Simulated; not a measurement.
## FeSb (P6_3/mmc): electron–phonon coupling and resistivity

Wanted: the electron–phonon coupling λ, α²F(ω) and the phonon-limited resistivity of FeSb (P6_3/mmc), on meshes from cheap to dear.

Program: an electronic-structure code. Level of theory: DFT PBEsol, scalar-relativistic, plane waves, PAW. Results are calculated unless marked as measured.

**1. The structure**

The structure is hexagonal, space group P6_3/mmc (No. 194). Conventional cell: a = 4.060 Å, b = 4.060 Å, c = 5.130 Å, α = 90.00°, β = 90.00°, γ = 120.00°. Fe has 2 Fe at 2.56 Å and 6 Sb at 2.67 Å nearest. Sb has 6 Fe at 2.67 Å nearest. Farther neighbours are not listed.

**2. Rough relaxation**

Large forces or a large pressure at the start call for a first relaxation with loose thresholds.

Contents of input.yaml:

```yaml
crystal:
  lattice:
    - [4.06, 0.0, 0.0]
    - [-2.03, 3.5160631394, 0.0]
    - [0.0, 0.0, 5.13]
  atoms:
    - { symbol: Fe, position: [0.0, 0.0, 0.0], spin: 1.81 }
    - { symbol: Fe, position: [0.0, 0.0, 0.5], spin: 1.81 }
    - { symbol: Sb, position: [0.3333333333, 0.6666666667, 0.25] }
    - { symbol: Sb, position: [0.6666666667, 0.3333333333, 0.75] }
kpoints:
  mp_grid: { grid: [6, 6, 4] }
hamiltonian:
  xc: pbesol
scf:
  occupations: { method: gaussian, width: 0.1 }
output:
  forces: true
  stress: true
  eigenvalues: true
  populations: true
magnetization:
  spin_polarized: true
relax:
  adjacent_minimum: "off"
  f_tol: 0.05
  max_steps: 80
  cell: { stress_tol: 0.5 }
```

Started as:

```console
dft run input.yaml --threads 4 --pin off --max-ram 10240MiB --backend cpu --events-out ev --progress --plain --runs-dir out
```

Numbers of over 12 decimals in the logs are rounded to 6 here.

What it wrote:

```text
The last accepted step is kept in <dir> (removed where the run ends without a failure and the disk answers)
Engine: dft, aarch64-unknown-linux-gnu
Pseudopotentials: kind: paw
Pseudopotential: Fe, paw, valence charge 16, recommended cutoff 420 eV (normal), Fe.paw
Pseudopotential: Sb, paw, valence charge 15, recommended cutoff 420 eV (normal), Sb.paw
Functional definition: PBEsol
  exchange = pbesol_x
  correlation = pbesol_c
Crystal: 4 atoms, lattice volume = 73.232 Å³
Basis set: ecut = 420 eV, 1421 PW (Γ), exchange–correlation on 60×60×72 points (8 copies of the dense FFT grid, shifted against one another)
Bands: 40, of which v1, the nominal top of the filled ones, is band 31 counted from 1 (30 counted from 0)
Symmetry: 24 space group operations
Space group: P63/mmc (ITA 194), of the structure as read, at distance tolerance 4.2e-5 Å
Magnetic group: BNS 194.263 (UNI 1493), of the structure as read, at distance tolerance 4.2e-5 Å
k-points: 21 of 144
Non-local potential: Fe, projectors of the file, l = 0: 3, l = 1: 2, l = 2: 3, l = 3: 1
Non-local potential: Sb, projectors of the file, l = 0: 2, l = 1: 2, l = 2: 2, l = 3: 2
PAW form: soft (Blöchl's): semilocal exchange-correlation on the pseudo side does not see the compensation charge
PAW frozen core: Fe, regenerated for the run's functional, and the local potential with it (the file was generated under x = pbe(κ = 0.804, μ = 0.219515), c = pbe(β = 0.066725))
PAW frozen core: Sb, regenerated for the run's functional, and the local potential with it (the file was generated under x = pbe(κ = 0.804, μ = 0.219515), c = pbe(β = 0.066725))
PAW one-centre angular grid: Fe, 590 points (default); XC on 64 Gauss nodes
PAW one-centre angular grid: Sb, 590 points (default); XC on 64 Gauss nodes
Initial density: superposition of atomic densities (chi_scale 0.1, normalization cell)
Starting moments: Σ|m| = 3.62 μB on 2 of 4 sites
Initial wavefunctions: pseudopotential atomic-orbital guess
Functional: x = pbesol(κ = 0.804, μ = 0.123457), c = pbesol(β = 0.046)
iter 1 solved again at ethr=2.10e-3 eV; its pass at ethr=3.10e-3 eV (dr2=1.30e0 eV) is discarded
SCF iter   1: F=—  HF=-21711.869282 eV  |F-HF|=—  |Δ(HF+E_count)|=         —  Δρ=2.67e-2 (↑1.95e-2 ↓2.67e-2)  dr2=1.32e0  dr2_m=8.02e-2  M=3.259 μB ∫|m|=3.772 μB  β_m=0.30  ethr=2.10e-3  ⟨swp⟩=1.0  Hψ=8446  notcnv=0
Mixer restart at iter 1: flushing history
preconditioner: auto → Kerker (q_TF=auto, 2.654 Å⁻¹)  [metal: Δε(μ)=0.039 eV  Ē_g=17.829 eV  σ=0.100 eV  W_gap=0.21  n_scr=22 (ndim 8)  ℏωp=29.4 eV  f_vac=0.000  D(μ)=5.11/eV (n_scr^D=52)]
spin=Collinear: Kerker preconditioning applied to the charge; magnetization (m = ρ↑ − ρ↓) channel mixes plain (no charge-response kernel on spin).
SCF iter   2: F=—  HF=-21712.406551 eV  |F-HF|=—  |Δ(HF+E_count)|=   5.37e-1  Δρ=1.77e-2 (↑1.69e-2 ↓1.77e-2)  dr2=1.27e0  dr2_m=4.49e-2  M=3.214 μB ∫|m|=3.772 μB  β_m=0.65  ethr=2.10e-3  ⟨swp⟩=2.0  Hψ=1958  notcnv=0
SCF iter   3: F=—  HF=-21713.622373 eV  |F-HF|=—  |Δ(HF+E_count)|=    1.22e0  Δρ=1.29e-2 (↑1.16e-2 ↓1.29e-2)  dr2=9.58e-1  dr2_m=7.95e-3  M=3.137 μB ∫|m|=3.736 μB  β_m=0.82  ethr=2.06e-3  ⟨swp⟩=2.3  Hψ=2276  notcnv=0
SCF iter   4: F=—  HF=-21713.815298 eV  |F-HF|=—  |Δ(HF+E_count)|=   1.93e-1  Δρ=6.88e-3 (↑4.80e-3 ↓6.88e-3)  dr2=1.65e-1  dr2_m=1.87e-3  M=3.039 μB ∫|m|=3.650 μB  β_m=0.82  ethr=1.54e-3  ⟨swp⟩=2.4  Hψ=2633  notcnv=0  defer=116
SCF iter   5: F=—  HF=-21713.761645 eV  |F-HF|=—  |Δ(HF+E_count)|=         —  Δρ=8.91e-3 (↑8.91e-3 ↓7.47e-3)  dr2=1.70e-1  dr2_m=4.88e-4  M=3.035 μB ∫|m|=3.611 μB  β_m=0.82  ethr=2.66e-4  ⟨swp⟩=2.0  Hψ=2553  notcnv=0  defer=120
Mixer restart at iter 5: flushing history
SCF iter   6: F=—  HF=-21713.842344 eV  |F-HF|=—  |Δ(HF+E_count)|=   8.07e-2  Δρ=9.61e-3 (↑9.61e-3 ↓4.08e-3)  dr2=6.22e-2  dr2_m=6.23e-3  M=3.089 μB ∫|m|=3.682 μB  β_m=0.65  ethr=2.66e-4  ⟨swp⟩=2.1  Hψ=3369  notcnv=0  defer=122
SCF iter   7: F=—  HF=-21713.804967 eV  |F-HF|=—  |Δ(HF+E_count)|=   3.74e-2  Δρ=2.81e-3 (↑1.89e-3 ↓2.81e-3)  dr2=2.15e-2  dr2_m=1.85e-4  M=3.070 μB ∫|m|=3.656 μB  β_m=0.76  ethr=1.00e-4  ⟨swp⟩=2.0  Hψ=3285  notcnv=0  defer=120
SCF iter   8: F=—  HF=-21713.804041 eV  |F-HF|=—  |Δ(HF+E_count)|=   9.26e-4  Δρ=1.51e-3 (↑1.51e-3 ↓1.21e-3)  dr2=3.23e-3  dr2_m=1.64e-5  M=3.079 μB ∫|m|=3.674 μB  β_m=0.88  ethr=3.47e-5  ⟨swp⟩=2.0  Hψ=2441  notcnv=0  defer=118
SCF iter   9: F=—  HF=-21713.804531 eV  |F-HF|=—  |Δ(HF+E_count)|=   4.90e-4  Δρ=4.48e-4 (↑4.48e-4 ↓3.54e-4)  dr2=2.51e-4  dr2_m=2.21e-6  M=3.074 μB ∫|m|=3.666 μB  β_m=0.94  ethr=5.21e-6  ⟨swp⟩=2.0  Hψ=2120  notcnv=0  defer=118
SCF iter  10: F=—  HF=-21713.804687 eV  |F-HF|=—  |Δ(HF+E_count)|=   1.57e-4  Δρ=1.62e-4 (↑1.62e-4 ↓1.61e-4)  dr2=5.29e-5  dr2_m=5.56e-8  M=3.071 μB ∫|m|=3.663 μB  β_m=0.86  ethr=4.04e-7  ⟨swp⟩=2.0  Hψ=2213  notcnv=0  defer=118
SCF iter  11: F=—  HF=-21713.804702 eV  |F-HF|=—  |Δ(HF+E_count)|=   1.45e-5  Δρ=5.46e-5 (↑4.59e-5 ↓5.46e-5)  dr2=7.29e-6  dr2_m=2.17e-8  M=3.070 μB ∫|m|=3.661 μB  β_m=0.93  ethr=8.54e-8  ⟨swp⟩=2.0  Hψ=2075  notcnv=0  defer=118
SCF iter  12: F=—  HF=-21713.804702 eV  |F-HF|=—  |Δ(HF+E_count)|=   9.46e-7  Δρ=9.05e-6 (↑9.05e-6 ↓3.50e-6)  dr2=9.79e-8  dr2_m=1.15e-8  M=3.070 μB ∫|m|=3.661 μB  β_m=0.97  ethr=1.18e-8  ⟨swp⟩=2.0  Hψ=2079  notcnv=0  defer=118
SCF iter  13: F=—  HF=-21713.804702 eV  |F-HF|=—  |Δ(HF+E_count)|=   7.35e-9  Δρ=5.61e-6 (↑2.46e-6 ↓5.61e-6)  dr2=4.77e-8  dr2_m=1.92e-9  M=3.070 μB ∫|m|=3.661 μB  β_m=0.98  ethr=1.58e-10  ⟨swp⟩=2.0  Hψ=2933  notcnv=0  defer=118
SCF iter  14: F=-21713.804702 eV  HF=-21713.804702 eV  |F-HF|=3.06e-9  |Δ(HF+E_count)|=   7.56e-9  Δρ=1.45e-6 (↑9.99e-7 ↓1.45e-6)  dr2=4.01e-9  dr2_m=4.56e-11  M=3.070 μB ∫|m|=3.661 μB  ethr=7.70e-11  ⟨swp⟩=8.1  Hψ=6781  notcnv=0
SCF 1 converged in 14 iterations: F = -21713.804702 eV  dr2 = 4.01e-9
  greatest PAW one-centre occupation: 1.002 electrons in one spin orbital (limit 2), on the Fe atom at site 1 (counted from 0), in its partial waves of l = 1
relax step   1: F+E_penalty+E_count = -21713.80470248 eV  Δ(F+E_penalty+E_count) = +0.000e0 eV  max|allowed force component| = 1.041e-17 eV/Å  Δτ_max = 0.0000 Å  P = -8.902 GPa  Ω = 73.232 Å³  (14 SCF iters, dr2 threshold 1.00e-7 eV, accepted)
Crystal: 4 atoms, lattice volume = 65.416 Å³
Basis set: ecut = 420 eV, 1277 PW (Γ), exchange–correlation on 60×60×72 points (8 copies of the dense FFT grid, shifted against one another)
Initial density: handed on by an earlier stage of this run
Starting moments: Σ|m| = 3.62 μB on 2 of 4 sites; this step starts from the density that it was given
[...]
SCF 3 converged in 12 iterations: F = -21713.993418 eV  dr2 = 5.17e-8
relax step   3: F+E_penalty+E_count = -21713.99341849 eV  Δ(F+E_penalty+E_count) = -8.884e-3 eV  max|allowed force component| = 5.262e-17 eV/Å  Δτ_max = 0.0000 Å  P = +0.075 GPa  Ω = 66.951 Å³  energy of the carried Pulay correction = +2.601e-3 eV  (12 SCF iters, dr2 threshold 4.00e-7 eV, accepted)
Basis set: ecut = 420 eV, 1325 PW (Γ), exchange–correlation on 54×54×72 points (8 copies of the dense FFT grid, shifted against one another)
Initial wavefunctions: pseudopotential atomic-orbital guess (no wavefunctions were taken with the density)
iter 1 solved again at ethr=7.85e-8 eV; its pass at ethr=3.10e-3 eV (dr2=4.87e-5 eV) is discarded
SCF iter   1: F=—  HF=-21713.990646 eV  |F-HF|=—  |Δ(HF+E_count)|=         —  Δρ=6.69e-5 (↑5.90e-5 ↓6.69e-5)  dr2=1.60e-6  dr2_m=2.45e-7  M=2.396 μB ∫|m|=2.837 μB  β_m=0.65  ethr=7.85e-8  ⟨swp⟩=3.4  Hψ=10630  notcnv=0
preconditioner: auto → Kerker (q_TF=auto, 2.420 Å⁻¹)  [metal: Δε(μ)=0.057 eV  Ē_g=18.731 eV  σ=0.100 eV  W_gap=0.31  n_scr=20 (ndim 8)  ℏωp=30.8 eV  f_vac=0.001  D(μ)=5.12/eV (n_scr^D=58)]
spin=Collinear: Kerker preconditioning applied to the charge; magnetization (m = ρ↑ − ρ↓) channel mixes plain (no charge-response kernel on spin).
SCF iter   2: F=—  HF=-21713.990643 eV  |F-HF|=—  |Δ(HF+E_count)|=   2.42e-6  Δρ=2.94e-5 (↑2.94e-5 ↓2.85e-5)  dr2=9.76e-7  dr2_m=1.62e-8  M=2.395 μB ∫|m|=2.837 μB  β_m=0.61  ethr=2.58e-9  ⟨swp⟩=2.0  Hψ=2960  notcnv=0
SCF iter   3: F=—  HF=-21713.990644 eV  |F-HF|=—  |Δ(HF+E_count)|=   2.86e-8  Δρ=2.97e-5 (↑2.97e-5 ↓1.32e-5)  dr2=1.51e-7  dr2_m=2.19e-7  M=2.396 μB ∫|m|=2.837 μB  β_m=0.51  ethr=1.57e-9  ⟨swp⟩=2.1  Hψ=2199  notcnv=0
SCF iter   4: F=—  HF=-21713.990644 eV  |F-HF|=—  |Δ(HF+E_count)|=   1.49e-8  Δρ=8.76e-6 (↑8.76e-6 ↓2.86e-6)  dr2=3.28e-8  dr2_m=1.07e-8  M=2.396 μB ∫|m|=2.837 μB  β_m=0.72  ethr=2.44e-10  ⟨swp⟩=2.0  Hψ=2897  notcnv=0
SCF iter   5: F=—  HF=-21713.990644 eV  |F-HF|=—  |Δ(HF+E_count)|=   9.92e-8  Δρ=3.96e-6 (↑2.83e-6 ↓3.96e-6)  dr2=2.48e-8  dr2_m=3.28e-10  M=2.396 μB ∫|m|=2.837 μB  β_m=0.86  ethr=5.29e-11  ⟨swp⟩=2.0  Hψ=2102  notcnv=0
SCF iter   6: F=—  HF=-21713.990644 eV  |F-HF|=—  |Δ(HF+E_count)|=   7.42e-8  Δρ=8.28e-6 (↑4.22e-6 ↓8.28e-6)  dr2=1.57e-8  dr2_m=2.36e-8  M=2.395 μB ∫|m|=2.837 μB  β_m=0.86  ethr=4.00e-11  ⟨swp⟩=2.0  Hψ=2147  notcnv=0
SCF iter   7: F=—  HF=-21713.990644 eV  |F-HF|=—  |Δ(HF+E_count)|=   2.62e-8  Δρ=8.71e-6 (↑7.45e-6 ↓8.71e-6)  dr2=2.02e-9  dr2_m=3.99e-8  M=2.395 μB ∫|m|=2.837 μB  β_m=0.93  ethr=2.54e-11  ⟨swp⟩=2.1  Hψ=2390  notcnv=0
SCF iter   8: F=—  HF=-21713.990644 eV  |F-HF|=—  |Δ(HF+E_count)|=   1.09e-8  Δρ=7.95e-6 (↑7.95e-6 ↓7.14e-6)  dr2=6.07e-10  dr2_m=3.48e-8  M=2.395 μB ∫|m|=2.836 μB  β_m=0.96  ethr=3.25e-12  ⟨swp⟩=3.0  Hψ=3263  notcnv=0
SCF iter   9: F=—  HF=-21713.990644 eV  |F-HF|=—  |Δ(HF+E_count)|=  5.02e-10  Δρ=2.32e-6 (↑2.32e-6 ↓1.66e-6)  dr2=3.24e-10  dr2_m=2.40e-9  M=2.394 μB ∫|m|=2.836 μB  β_m=0.98  ethr=1.00e-12  ⟨swp⟩=3.0  Hψ=3310  notcnv=0
SCF iter  10: F=—  HF=-21713.990644 eV  |F-HF|=—  |Δ(HF+E_count)|=  5.75e-10  Δρ=4.47e-7 (↑1.13e-7 ↓4.47e-7)  dr2=1.50e-10  dr2_m=3.48e-11  M=2.394 μB ∫|m|=2.836 μB  β_m=0.99  ethr=1.00e-12  ⟨swp⟩=2.5  Hψ=2952  notcnv=0
SCF iter  11: F=-21713.990644 eV  HF=-21713.990644 eV  |F-HF|=1.20e-10  |Δ(HF+E_count)|=  4.22e-10  Δρ=3.08e-7 (↑1.24e-7 ↓3.08e-7)  dr2=1.33e-10  dr2_m=6.16e-12  M=2.394 μB ∫|m|=2.836 μB  ethr=1.00e-12  ⟨swp⟩=1.9  Hψ=4659  notcnv=0
SCF 4 converged in 11 iterations: F = -21713.990644 eV  dr2 = 1.33e-10
relax step   4: F+E_penalty+E_count = -21713.99064374 eV  Δ(F+E_penalty+E_count) = +2.775e-3 eV  max|allowed force component| = 5.493e-17 eV/Å  Δτ_max = 0.0000 Å  P = +0.085 GPa  Ω = 66.951 Å³  stress off target by 3.38e-1 GPa  SCF on the basis re-selected at this cell (its energy is not comparable with the rows above)  (11 SCF iters)
basis re-selected at this cell: Δ(F+E_penalty+E_count) = +2.775e-3 eV, ΔP = +0.010 GPa vs the last step (what re-selecting the basis moved, of the pressure what is left beyond the Pulay correction that the steps carried, after the strain that the cell walked since its last selection, with what the two solves' SCF thresholds leave and, on support functions, any second-order correction that the steps lacked; it is no measure of the basis error at this ecutwfc). The dense FFT grid was sized anew with the basis: this SCF ran on 27×27×36 points, the steps before it on 30×30×36, so part of this shift can come from that change (see relax.cell in the input reference). [rest of the remark cut]
SCF converged after 11 iterations
Magnetization: 2.3942 μB (32.1971 up, 29.8029 down)
Absolute magnetization: 2.8371 μB (∫|ρ↑−ρ↓|, with the PAW one-centre terms)
Spin contamination: 0.0740 ħ² per cell (⟨S²⟩ above its minimum at these occupations)
Per-site moments (μB) at R_I (Å): [(1.275972, 1.021779), (1.275972, 1.021779), (-0.047769, 1.070563), (-0.047769, 1.070563)]
Free energy (F): -21713.990644 eV
Harris-Foulkes:  -21713.990644 eV  (|F-HF|=1.20e-10)
Internal energy: -21713.965040 eV  (E = F + TS)
E sigma→0 (E₀):  -21713.977842 eV
Entropy (-TS):   -0.025604 eV (-6.401 meV/atom)
Fermi energy:    15.717548 eV
--- Per-component energies (eV) ---
  E_band       = -669.208842
  E_kinetic    = 1131.336661
  E_local      = -7644.095328  (includes V_loc(G=0)·N_el)
  E_nonlocal   = 1172.781221
  E_hartree    = 3383.964985
  E_xc         = -513.074902
  E_vxc        = -501.508643  (∫ρ·V_xc dr)
  E_paw        = -11676.190100  (= ΣΔE_a)
  E_vpaw       = -1595.653495  (= ΣTr[D̂ρ^β])
  E_aug_tail   = 0.001706  (compensation charges beyond the density's cutoff)
  E_ewald      = -7569.711399
  E_core_change = 1.022117  (= ΣΔE_core)
  E_smearing   = -0.025604  (= −TS)
  E_closure    = 0.000000  (closes the sum)
  Σ components = -21713.990644   (vs F -21713.990644, Δ=0.00e0)
--- Forces (eV/Å), atoms counted from 1 ---
  atom   1  Fe     0.00000000     0.00000000     0.00000000
  atom   2  Fe     0.00000000     0.00000000     0.00000000
  atom   3  Sb    -0.00000000    -0.00000000     0.00000000
  atom   4  Sb     0.00000000     0.00000000    -0.00000000
  max |Σ_I F_I| component: 1.85e-17 eV/Å
--- Stress (GPa, compression-positive) ---
        0.296965      -0.000000       0.000000
       -0.000000       0.296965       0.000000
        0.000000       0.000000      -0.338491
  P = ⅓ Tr σ = 0.0851 GPa (0.851 kbar)
--- Band table (eV; the first three rows and the last of 42) ---
  k-point 0 ↑: bands = [... 27 lower, 14.2727, 14.9979, 14.9979, 16.5466, 16.5466, 16.9720, 18.8446, 19.0841, ... 5 higher]
  k-point 1 ↑: bands = [... 27 lower, 13.7160, 14.5372, 14.5372, 16.4267, 17.4099, 17.4099, 18.6797, 19.0138, ... 5 higher]
  k-point 2 ↑: bands = [... 27 lower, 13.9279, 13.9279, 13.9279, 16.5910, 16.5910, 18.5393, 18.5393, 18.5393, ... 5 higher]
  k-point 20 ↓: bands = [... 27 lower, 14.9450, 15.3457, 15.3457, 16.1532, 16.1532, 16.2700, 16.2700, 21.3268, ... 5 higher]
--- Relaxed structure (3 steps of the walk, 3 accepted, 1 SCFs on fresh bases) ---
  F+E_penalty+E_count = -21713.99064374 eV   max|allowed force component| = 5.493e-17 eV/Å   (the final SCF, on the basis selected at the relaxed cell)
  cell:  # Å, volume = 66.9511 Å³
    - [3.950319, 0, 0]
    - [-1.975160, 3.421077, 0]
    - [0, 0, 4.954078]
  atoms:
    - { symbol: Fe, position: [0, 0, 0] }
    - { symbol: Fe, position: [0, 0, 0.500000] }
    - { symbol: Sb, position: [0.333333, 0.666667, 0.250000] }
    - { symbol: Sb, position: [0.666667, 0.333333, 0.750000] }
--- Löwdin populations: 4 sites ---
  site symbol       q [e]    m [muB]
     0     Fe     15.8128     1.3106
     1     Fe     15.8128     1.3106
     2     Sb     14.9614    -0.0964
     3     Sb     14.9614    -0.0964
  spilling = 0.007283 (of n_electrons = 62.000000)
```

Wall time 9.1 s (4 threads of Arm Neoverse V2, shared host); peak memory 0.47 GiB.

Relaxation path:

```csv
step,energy less that of the first step (eV),largest force component (eV/Å),pressure (GPa),volume (Å³)
1,0.0000,0.0000,-8.90,73.23
2,-0.1798,0.0000,2.43,65.42
3,-0.1887,0.0000,0.08,66.95
4*,-0.1859,0.0000,0.09,66.95
```

Relaxation steps marked * repeat the geometry before them on a plane-wave basis chosen anew for their cell, so energy and pressure can jump there.

The run keeps the 24 symmetry operations that it works with, so distortions that break them were not tested.

```csv
"conventional cell, symmetrised",before,after,change
a (Å),4.060,3.950,-2.7 %
b (Å),4.060,3.950,-2.7 %
c (Å),5.130,4.954,-3.4 %
volume (Å³/atom),18.31,16.74,-8.6 %
```

The relaxed structure:

```xyz
4
Lattice="3.9503 0.0000 0.0000 -1.9752 3.4211 0.0000 0.0000 0.0000 4.9541" Properties=species:S:1:pos:R:3 pbc="T T T"
Fe    0.0000    0.0000    0.0000
Fe    0.0000    0.0000    2.4770
Sb    0.0000    2.2807    1.2385
Sb    1.9752    1.1404    3.7156
```

This step gave:

- magnetization: 2.394 μB
- absolute magnetization: 2.837 μB
- site moments: 1.276, 1.276, -0.04777, -0.04777 μB
- pressure: 0.08515 GPa
- volume per atom: 16.74 Å³
- metallic on mesh: yes
- gap on the k-mesh: 0 eV

The largest force is now zero by symmetry and the largest stress component 0.34 GPa.

[end of part 1 of 5]

[Logs are printed without paths, hosts, clocks, repeated set-up lines and the standing remarks that a program may print on its own settings, such as how far it seeks lower states.]

[Hosts, paths, dates, database ids (printed as entryN), source tags and the programs' standing remarks are cut or masked in the printed files.]
